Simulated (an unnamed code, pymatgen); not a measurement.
# From a powder pattern to the unit cell

A single-phase powder gives the lines below with neutrons of λ = 1.622 Å. Its formula is Ba3V. Its calculated density is 4.29 g/cm³.

Simulated with pymatgen: kinematic powder neutron diffraction, constant wavelength, bound coherent scattering lengths of natural elements, Lorentz factor 1/(sin² θ cos θ), nuclear scattering alone; isotropic B of 0.36 Å² (Ba) and 0.51 Å² (V). Listed are the 25 strongest lines between 0° and 70°.

| 2θ (°) | I |
| --- | --- |
| 7.746 | 9.6 |
| 15.528 | 5.6 |
| 23.383 | 43.2 |
| 26.088 | 42.0 |
| 27.253 | 58.0 |
| 30.502 | 100.0 |
| 31.351 | 6.8 |
| 35.315 | 33.4 |
| 41.227 | 7.6 |
| 46.025 | 41.0 |
| 47.818 | 4.3 |
| 47.934 | 64.9 |
| 48.864 | 3.8 |
| 52.250 | 57.4 |
| 53.668 | 11.0 |
| 54.314 | 16.2 |
| 55.278 | 5.1 |
| 56.223 | 32.7 |
| 56.437 | 7.4 |
| 56.747 | 13.8 |
| 59.314 | 13.2 |
| 62.211 | 4.9 |
| 63.194 | 10.0 |
| 68.541 | 14.1 |
| 68.634 | 35.7 |

Q: What are the crystal system, the lattice parameters and the possible space groups?

A cell with hexagonal axes accounts for every line: 1/d² = 4(h² + hk + k²)/(3a²) + l²/c². Least squares over the listed lines gives 4/(3a²) = 0.077452 and 1/c² = 0.006937 Å⁻².

| 2θ (°) | 1/d² obs | hkl | 1/d² calc |
| --- | --- | --- | --- |
| 7.746 | 0.00694 | 001 | 0.00694 |
| 15.528 | 0.02775 | 002 | 0.02775 |
| 23.383 | 0.06243 | 003 | 0.06243 |
| 26.088 | 0.07745 | 100 | 0.07745 |
| 27.253 | 0.08439 | 101 | 0.08439 |
| 30.502 | 0.10520 | 102 | 0.10520 |
| 31.351 | 0.11099 | 004 | 0.11099 |
| 35.315 | 0.13989 | 103 | 0.13989 |
| 41.227 | 0.18845 | 104 | 0.18845 |
| 46.025 | 0.23236 | 110 | 0.23236 |
| 47.818 | 0.24974 | 006 | 0.24974 |
| 47.934 | 0.25088 | 105 | 0.25088 |
| 48.864 | 0.26010 | 112 | 0.26011 |
| 52.250 | 0.29479 | 113 | 0.29479 |
| 53.668 | 0.30981 | 200 | 0.30981 |
| 54.314 | 0.31674 | 201 | 0.31675 |
| 55.278 | 0.32719 | 106 | 0.32719 |
| 56.223 | 0.33756 | 202 | 0.33756 |
| 56.437 | 0.33992 | 007 | 0.33992 |
| 56.747 | 0.34335 | 114 | 0.34335 |
| 59.314 | 0.37225 | 203 | 0.37224 |
| 62.211 | 0.40578 | 115 | 0.40579 |
| 63.194 | 0.41737 | 107 | 0.41737 |
| 68.541 | 0.48209 | 116 | 0.48209 |
| 68.634 | 0.48324 | 205 | 0.48324 |

Cell: a = 4.1491 Å, c = 12.0063 Å; volume 179.0 Å³.

In the true structure no condition holds for general hkl: the lattice is primitive. The space group sets no further condition on zones or rows. Absences alone leave P3, P-3, P312, P321, P3m1, P31m, P-31m, P-3m1, P6, P-6, P6/m, P622, P6mm, P-6m2, P-62m and P6/mmm; intensities must choose among them.

Z = ρV/(1.6605 M) = 4.29 × 179.0/(1.6605 × 462.92) = 1.00, so Z = 1.

The structure behind the pattern is Ba₃V in P-6m2 (no. 187):

```
site  atom    x    y       z
  2i    Ba  2/3  1/3  0.3021
  1a    Ba    0    0       0
  1b     V    0    0     1/2
```

A made-up structure: cell and coordinates come from a PBEsol relaxation of a made-up starting structure.

What the underlying runs cost (Ba3V), all on 4 threads of Arm Neoverse V2, shared host:

| program | run | level | atoms | k-mesh | cutoff | wall time |
| --- | --- | --- | --- | --- | --- | --- |
| pymatgen | neutron powder pattern | – | – | – | – | 1.2 s |
| unnamed code | cell relaxation | PBEsol, spin-polarised | 4 | 8×8×2 | 420 eV | 44 s |

[Logs are printed without paths, hosts, clocks, repeated set-up lines and the standing remarks that a program may print on its own settings, such as how far it seeks lower states.]

[A formula made up here can match a known compound.]
